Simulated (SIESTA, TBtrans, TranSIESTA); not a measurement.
# Transport through 13 atomic layers of ZnSe(001), Se-terminated, between Fe(100) leads, part 2 of 2

Aim: the magnetoresistance of 13 atomic layers of ZnSe(001), Se-terminated, between Fe(100) leads. The current runs along the third cell vector; the first and last atoms are layers of the leads.

SIESTA 5.4.2, TranSIESTA 5.4.2 and TBtrans 5.4.2; LDA, numerical atomic orbitals (SZP), PseudoDojo norm-conserving files converted to PSML; Green functions with half-infinite leads (the session's first sound run).

So far, conductance (G₀): step 4 (transmission at zero bias, case parallel) 1.1e-4.

## 5. The second electrode, moments turned, case antiparallel

This step: LDA, numerical atomic orbitals (SZP), PseudoDojo norm-conserving files converted to PSML; periodic bulk run (SIESTA 5.4.2).

System of this step: principal layer of the right lead, moments turned. The cell holds 12 atoms: 12 Fe. Cell: a = 4.002 Å, b = 4.002 Å, c = 8.490 Å, α = 90.0°, β = 90.0°, γ = 90.0°. The structure's axis is c.

With opposed moments the two leads differ, so the upper one needs an electrode run of its own, started with the moments turned.

Input file ELECR.fdf:

```
SystemLabel ELECR
NumberOfAtoms 12
NumberOfSpecies 3
%block ChemicalSpeciesLabel
  1 26 Fe
  2 34 Se
  3 30 Zn
%endblock ChemicalSpeciesLabel
LatticeConstant 1.0 Ang
%block LatticeVectors
  4.002224 0.000000 0.000000
  0.000000 4.002224 0.000000
  0.000000 0.000000 8.490000
%endblock LatticeVectors
AtomicCoordinatesFormat Ang
%block AtomicCoordinatesAndAtomicSpecies
  0.000000 0.000000 0.707500 1
  2.001112 2.001112 0.707500 1
  2.001112 0.000000 2.122500 1
  0.000000 2.001112 2.122500 1
  0.000000 0.000000 3.537500 1
  2.001112 2.001112 3.537500 1
  2.001112 0.000000 4.952500 1
  0.000000 2.001112 4.952500 1
  0.000000 0.000000 6.367500 1
  2.001112 2.001112 6.367500 1
  2.001112 0.000000 7.782500 1
  0.000000 2.001112 7.782500 1
%endblock AtomicCoordinatesAndAtomicSpecies
%block DM.InitSpin
  1 -2.50
  2 -2.50
  3 -2.50
  4 -2.50
  5 -2.50
  6 -2.50
  7 -2.50
  8 -2.50
  9 -2.50
  10 -2.50
  11 -2.50
  12 -2.50
%endblock DM.InitSpin
XC.Functional LDA
XC.Authors PW92
PAO.BasisSize SZP
PAO.EnergyShift 0.01 Ry
PAO.SplitNorm 0.15
Mesh.Cutoff 300 Ry
ElectronicTemperature 300 K
Spin polarized
MaxSCFIterations 200
SCF.MustConverge true
SCF.DM.Tolerance 0.0001
SCF.H.Tolerance 0.001 eV
SCF.Mixer.Method Pulay
SCF.Mixer.Weight 0.05
SCF.Mixer.History 10
WriteMullikenPop 1
%block kgrid.MonkhorstPack
  6 0 0 0.0
  0 6 0 0.0
  0 0 12 0.0
%endblock kgrid.MonkhorstPack
Diag.ParallelOverK true
TS.HS.Save true
TS.DE.Save true
```

Run with:

```
$ OMP_NUM_THREADS=1 mpirun -n 4 siesta ELECR.fdf > antiparallel.lead2.out
```

Elapsed: 52 s, on 4 MPI ranks of Arm Neoverse V1, shared host; peak memory 0.86 GiB.

This step gave:

| Quantity | Value |
| --- | --- |
| orbitals | 156 |

Mulliken moment by atom:

```tsv
atom	Mulliken moment (μB)
Fe1	-2.11
Fe2	-2.11
Fe3	-2.11
Fe4	-2.11
Fe5	-2.11
Fe6	-2.11
Fe7	-2.11
Fe8	-2.11
Fe9	-2.11
Fe10	-2.11
Fe11	-2.11
Fe12	-2.11
```

## 6. Self-consistent junction, 0 V, case antiparallel

This step: LDA, numerical atomic orbitals (SZP), PseudoDojo norm-conserving files converted to PSML; open system by non-equilibrium Green functions (TranSIESTA 5.4.2).

System of this step: 13 atomic layers of ZnSe(001), Se-terminated, between Fe(100) leads, antiparallel. The cell holds 47 atoms: 34 Fe, 7 Se and 6 Zn. Cell: a = 4.002 Å, b = 4.002 Å, c = 43.396 Å, α = 90.0°, β = 90.0°, γ = 90.0°. Regions: left electrode layer, 12 atoms (12 Fe); scattering region, 23 atoms (10 Fe, 7 Se and 6 Zn); right electrode layer, 12 atoms (12 Fe). The structure's axis is c.

Changed here: antiparallel.

Input file DEV.fdf:

```
SystemLabel DEV
NumberOfAtoms 47
NumberOfSpecies 3
%block ChemicalSpeciesLabel
  1 26 Fe
  2 34 Se
  3 30 Zn
%endblock ChemicalSpeciesLabel
LatticeConstant 1.0 Ang
%block LatticeVectors
  4.002224 0.000000 0.000000
  0.000000 4.002224 0.000000
  0.000000 0.000000 43.395970
%endblock LatticeVectors
AtomicCoordinatesFormat Ang
%block AtomicCoordinatesAndAtomicSpecies
  0.000000 0.000000 0.707500 1
  2.001112 2.001112 0.707500 1
  2.001112 0.000000 2.122500 1
  0.000000 2.001112 2.122500 1
  0.000000 0.000000 3.537500 1
  2.001112 2.001112 3.537500 1
  2.001112 0.000000 4.952500 1
  0.000000 2.001112 4.952500 1
  0.000000 0.000000 6.367500 1
  2.001112 2.001112 6.367500 1
  2.001112 0.000000 7.782500 1
  0.000000 2.001112 7.782500 1
  0.000000 0.000000 9.197500 1
  2.001112 2.001112 9.197500 1
  2.001112 0.000000 10.612500 1
  0.000000 2.001112 10.612500 1
  0.000000 0.000000 12.272485 2
  2.001112 0.000000 13.725485 3
  2.001112 2.001112 15.178485 2
  0.000000 2.001112 16.631485 3
  0.000000 0.000000 18.084485 2
  2.001112 0.000000 19.537485 3
  2.001112 2.001112 20.990485 2
  0.000000 2.001112 22.443485 3
  0.000000 0.000000 23.896485 2
  2.001112 0.000000 25.349485 3
  2.001112 2.001112 26.802485 2
  0.000000 2.001112 28.255485 3
  0.000000 0.000000 29.708485 2
  2.001112 0.000000 31.368470 1
  0.000000 2.001112 31.368470 1
  0.000000 0.000000 32.783470 1
  2.001112 2.001112 32.783470 1
  2.001112 0.000000 34.198470 1
  0.000000 2.001112 34.198470 1
  0.000000 0.000000 35.613470 1
  2.001112 2.001112 35.613470 1
  2.001112 0.000000 37.028470 1
  0.000000 2.001112 37.028470 1
  0.000000 0.000000 38.443470 1
  2.001112 2.001112 38.443470 1
  2.001112 0.000000 39.858470 1
  0.000000 2.001112 39.858470 1
  0.000000 0.000000 41.273470 1
  2.001112 2.001112 41.273470 1
  2.001112 0.000000 42.688470 1
  0.000000 2.001112 42.688470 1
%endblock AtomicCoordinatesAndAtomicSpecies
%block DM.InitSpin
  1 2.50
  2 2.50
  3 2.50
  4 2.50
  5 2.50
  6 2.50
  7 2.50
  8 2.50
  9 2.50
  10 2.50
  11 2.50
  12 2.50
  13 2.50
  14 2.50
  15 2.50
  16 2.50
  30 -2.50
  31 -2.50
  32 -2.50
  33 -2.50
  34 -2.50
  35 -2.50
  36 -2.50
  37 -2.50
  38 -2.50
  39 -2.50
  40 -2.50
  41 -2.50
  42 -2.50
  43 -2.50
  44 -2.50
  45 -2.50
  46 -2.50
  47 -2.50
%endblock DM.InitSpin
XC.Functional LDA
XC.Authors PW92
PAO.BasisSize SZP
PAO.EnergyShift 0.01 Ry
PAO.SplitNorm 0.15
Mesh.Cutoff 300 Ry
ElectronicTemperature 300 K
Spin polarized
MaxSCFIterations 200
SCF.MustConverge true
SCF.DM.Tolerance 0.002
SCF.H.Tolerance 0.03 eV
TS.SCF.DM.Tolerance 0.0001
TS.SCF.H.Tolerance 2.205e-04 Ry
SCF.Mixer.Method Pulay
SCF.Mixer.Weight 0.05
SCF.Mixer.History 10
WriteMullikenPop 1
%block kgrid.MonkhorstPack
  6 0 0 0.0
  0 6 0 0.0
  0 0 2 0.0
%endblock kgrid.MonkhorstPack
%block TS.Elecs
  Left
  Right
%endblock TS.Elecs
%block TS.Elec.Left
  HS ELEC.TSHS
  DM-init bulk
  chemical-potential Left
  semi-inf-direction -A3
  electrode-position 1
  bulk true
  Eta 0.0001 eV
  Out-of-core true
  tbt.Out-of-core false
%endblock TS.Elec.Left
%block TS.Elec.Right
  HS ELECR.TSHS
  DM-init bulk
  chemical-potential Right
  semi-inf-direction +A3
  electrode-position end -1
  bulk true
  Eta 0.0001 eV
  Out-of-core true
  tbt.Out-of-core false
%endblock TS.Elec.Right
%block TS.ChemPots
  Left
  Right
%endblock TS.ChemPots
%block TS.ChemPot.Left
  mu V/2
  contour.eq
    begin
      C-Left
      T-Left
    end
%endblock TS.ChemPot.Left
%block TS.Contour.C-Left
  part circle
  from -150.0 eV + V/2 to -10 kT + V/2
  points 40
  method g-legendre
%endblock TS.Contour.C-Left
%block TS.Contour.T-Left
  part tail
  from prev to inf
  points 10
  method g-fermi
%endblock TS.Contour.T-Left
%block TS.ChemPot.Right
  mu -V/2
  contour.eq
    begin
      C-Right
      T-Right
    end
%endblock TS.ChemPot.Right
%block TS.Contour.C-Right
  part circle
  from -150.0 eV - V/2 to -10 kT - V/2
  points 40
  method g-legendre
%endblock TS.Contour.C-Right
%block TS.Contour.T-Right
  part tail
  from prev to inf
  points 10
  method g-fermi
%endblock TS.Contour.T-Right
TS.Elecs.Neglect.Principal true
TS.Contours.Eq.Pole 2.5 eV
%block TS.Contours.nEq
  neq
%endblock TS.Contours.nEq
%block TS.Contour.nEq.neq
  part line
  from -|V|/2 - 5 kT to |V|/2 + 5 kT
  delta 0.02 eV
  method mid-rule
%endblock TS.Contour.nEq.neq
Diag.ParallelOverK true
SaveElectrostaticPotential true
DM.UseSaveDM true
SolutionMethod transiesta
TS.Voltage 0 eV
TS.SCF.dQ.Converge false
TS.Contours.nEq.Eta 0.005 eV
```

Run with:

```
$ OMP_NUM_THREADS=1 mpirun -n 4 siesta DEV.fdf > antiparallel.scf0.out
```

Wall time 27 min (4 MPI ranks); peak memory 1.5 GiB.

This step gave:

```yaml
orbitals: 618
excess_charge_of_the_open_region: 0.0459 e
```

Mulliken moment by element, in μB:

```tsv
element	atoms	mean	spread (r.m.s.)	least	largest
Fe	34	-0.12	2.19	-2.71	2.71
Se	7	0.00	0.02	-0.03	0.03
Zn	6	0.00	0.01	-0.02	0.02
```

The atoms farthest from the mean of their element:

```tsv
atom	x, y, z (Å)	Mulliken moment (μB)
Fe15	2.00, 0.00, 10.61	2.71
Fe16	0.00, 2.00, 10.61	2.67
Fe31	0.00, 2.00, 31.37	-2.71
Fe30	2.00, 0.00, 31.37	-2.67
Fe14	2.00, 2.00, 9.20	2.27
Fe12	0.00, 2.00, 7.78	2.12
Fe11	2.00, 0.00, 7.78	2.12
Fe13	0.00, 0.00, 9.20	2.12
```

The open region is not held to a fixed charge; it ends 0.046 electron over neutrality, which can shift levels.

## 7. T(E) at 0 V, case antiparallel

This step: LDA, numerical atomic orbitals (SZP), PseudoDojo norm-conserving files converted to PSML; open system by non-equilibrium Green functions (TBtrans 5.4.2).

Input file TBT.fdf:

```
TS.Voltage 0 eV
%block TBT.k
  8 0 0 0.0
  0 8 0 0.0
  0 0 1 0.0
%endblock TBT.k
%block TBT.Contour.line
  from -1.02 eV to 1.02 eV
  delta 0.04 eV
  method mid-rule
%endblock TBT.Contour.line
TBT.T.Bulk true
TBT.DOS.Gf true
TBT.T.Eig 3
TBT.Elecs.Eta 0.0001 eV
%include DEV.fdf
```

Run with:

```
$ OMP_NUM_THREADS=1 mpirun -n 4 tbtrans TBT.fdf > antiparallel.tbt0.out
```

The job ended after 6.1 min (4 MPI ranks; peak memory 0.28 GiB).

Numbers from this step:

| Property | Result |
| --- | --- |
| transmission of spin up | 4.01e-5 |
| transmission of spin down | 3.87e-5 |
| conductance | 4.19e-5 G₀ |
| conductance per area | 2.03e10 S/m² |

Each spin. The transmission by energy, zero at the Fermi level:

```tsv
energy (eV)	up	down
-1.000	5.1e-5	5.1e-5
-0.920	6.8e-5	6.7e-5
-0.800	9.8e-5	9.7e-5
-0.720	2.0e-4	2.0e-4
-0.600	9.1e-5	9.2e-5
-0.520	5.8e-5	6.4e-5
-0.440	5.9e-5	5.8e-5
-0.320	1.7e-4	1.4e-4
-0.240	3.2e-4	3.3e-4
-0.160	1.9e-5	2.0e-5
-0.040	5.0e-5	2.7e-5
0.000	4.0e-5	3.9e-5
0.040	4.7e-5	4.5e-5
0.160	1.1e-4	1.0e-4
0.240	5.0e-4	4.7e-4
0.280	6.2e-4	6.9e-4
0.320	1.9e-4	2.0e-4
0.440	2.2e-4	1.8e-4
0.520	2.1e-4	1.3e-4
0.600	5.1e-5	5.1e-5
0.720	0.00136	0.00109
0.760	0.00179	0.00181
0.800	0.00157	0.00161
0.920	0.00237	0.00241
1.000	0.00264	0.00276
```

The conductance is 4.2e-5 G0, 0.37 times that of the case parallel. The largest eigenchannels at the Fermi level pass 3.9e-5 and 3.8e-5 (means over the transverse mesh). Per area that is a resistance of 49.4 Ω µm².

## 8. Magnetoresistance

This step: magnetoresistance from the two alignments (SIESTA post-processed).

The two alignments give the magnetoresistance, (G parallel − G antiparallel) / G antiparallel.

This step gave:

| Property | Result |
| --- | --- |
| conductance, parallel | 1.12e-4 G₀ |
| conductance, antiparallel | 4.19e-5 G₀ |
| magnetoresistance | 167.3 % |

## 9. Outcome

| Quantity | Value |
| --- | --- |
| conductance, parallel | 1.1e-4 G₀ |
| conductance, antiparallel | 4.2e-5 G₀ |
| magnetoresistance | 167 % |

In words: Turning one lead's moments takes the conductance from 1.1e-4 to 4.2e-5 G0, a magnetoresistance of (1.12e-4 − 4.19e-5) / 4.19e-5 = 167 %. In the case parallel the junction passes 0.0040 % of what the lead's channels allow, which is tunnelling. Its spin polarisation (up − down)/(up + down) at the Fermi level is 90 %, and it runs from 44 to 94 % within 0.08 eV. The geometry stands as built, unrelaxed. In the case parallel T(E), summed over spins, doesn't run one way near the Fermi level; it lies from 2.0e-4 to 3.1e-4 within 0.08 eV. The transverse mesh and the energy step were not refined, so the conductance is not shown to be converged. TranSIESTA warns that the electrodes have fewer than the 20 k-points along the current that it recommends. The barrier is strained to the lead's lattice, with one termination and registry; semilocal functionals give it too small a gap. Moments are collinear throughout. Of the session's 8 records, 1 is not shown: repeated electrode runs and relaxations, cycles of the same form as earlier ones, some side tests of settings, or summaries that rest on unsound runs.

[Logs are printed without paths, hosts, clocks, repeated set-up lines and the standing remarks that a program may print on its own settings, such as how far it seeks lower states.]

[Hosts, paths, dates, database ids (printed as entryN), source tags and the programs' standing remarks are cut or masked in the printed files.]
